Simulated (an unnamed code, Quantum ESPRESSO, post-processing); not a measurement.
Entries from a set of simulations; values are calculated unless marked as measured.

```json
{"subject": "C chain with one B atom in line: ballistic transmission", "lattice_ang": [[7.5, 0.0, 0.0], [0.0, 7.5, 0.0], [0.0, 0.0, 16.8182]], "atoms": [["C", 0.5, 0.5, 0.0], ["C", 0.5, 0.5, 0.0761], ["C", 0.5, 0.5, 0.1522], ["C", 0.5, 0.5, 0.2283], ["C", 0.5, 0.5, 0.3044], ["C", 0.5, 0.5, 0.3805], ["B", 0.5, 0.5, 0.4619], ["C", 0.5, 0.5, 0.5434], ["C", 0.5, 0.5, 0.6195], ["C", 0.5, 0.5, 0.6956], ["C", 0.5, 0.5, 0.7717], ["C", 0.5, 0.5, 0.8478], ["C", 0.5, 0.5, 0.9239]], "method": "plane-wave DFT, PBE, GBRV ultrasoft pseudopotentials (and 3 further levels or steps)", "program": "Quantum ESPRESSO 7.5, the unnamed code and post-processing", "settings_of_one_run": "cutoff 34 Ry, smearing, Marzari-Vanderbilt smearing, smearing width 0.01 Ry, SCF threshold 1.00e-7 Ry, gbrv-pbe-1.5 potentials, 1×1×3 k-mesh, mpi ranks 2, pools 1, omp threads 1", "notes": "The geometry is as built, not relaxed, and the leads are short.", "results": {"conductance_from_t_at_the_fermi_level_a_cell": "1.75 G₀", "lead_channels_per_spin": "2.00", "the_same_conductance_by_dft": "1.70 G₀"}}
```

Measured cost of this study's runs, whether or not they are used above (PBE, BC12, 13 atoms), on shared hosts:

| program | run | k-mesh | cutoff | hardware | runs | wall time |
| --- | --- | --- | --- | --- | --- | --- |
| unnamed code | SCF and transmission | 1×1×4 | 420 eV | 2 threads of Arm Neoverse N1 | 1 | 36 s |

Each time is that of one step. Some steps read the files of earlier runs, which need not all be listed here.

[Logs are printed without paths, hosts, clocks, repeated set-up lines and the standing remarks that a program may print on its own settings, such as how far it seeks lower states.]

[Hosts, paths, dates, database ids (printed as entryN), source tags and the programs' standing remarks are cut or masked in the printed files.]

[Maps of the electrostatic potential energy from the unnamed code leave out the sawtooth potential of an applied field or a dipole correction, so their vacuum need not be flat; planar profiles and work functions include it.]
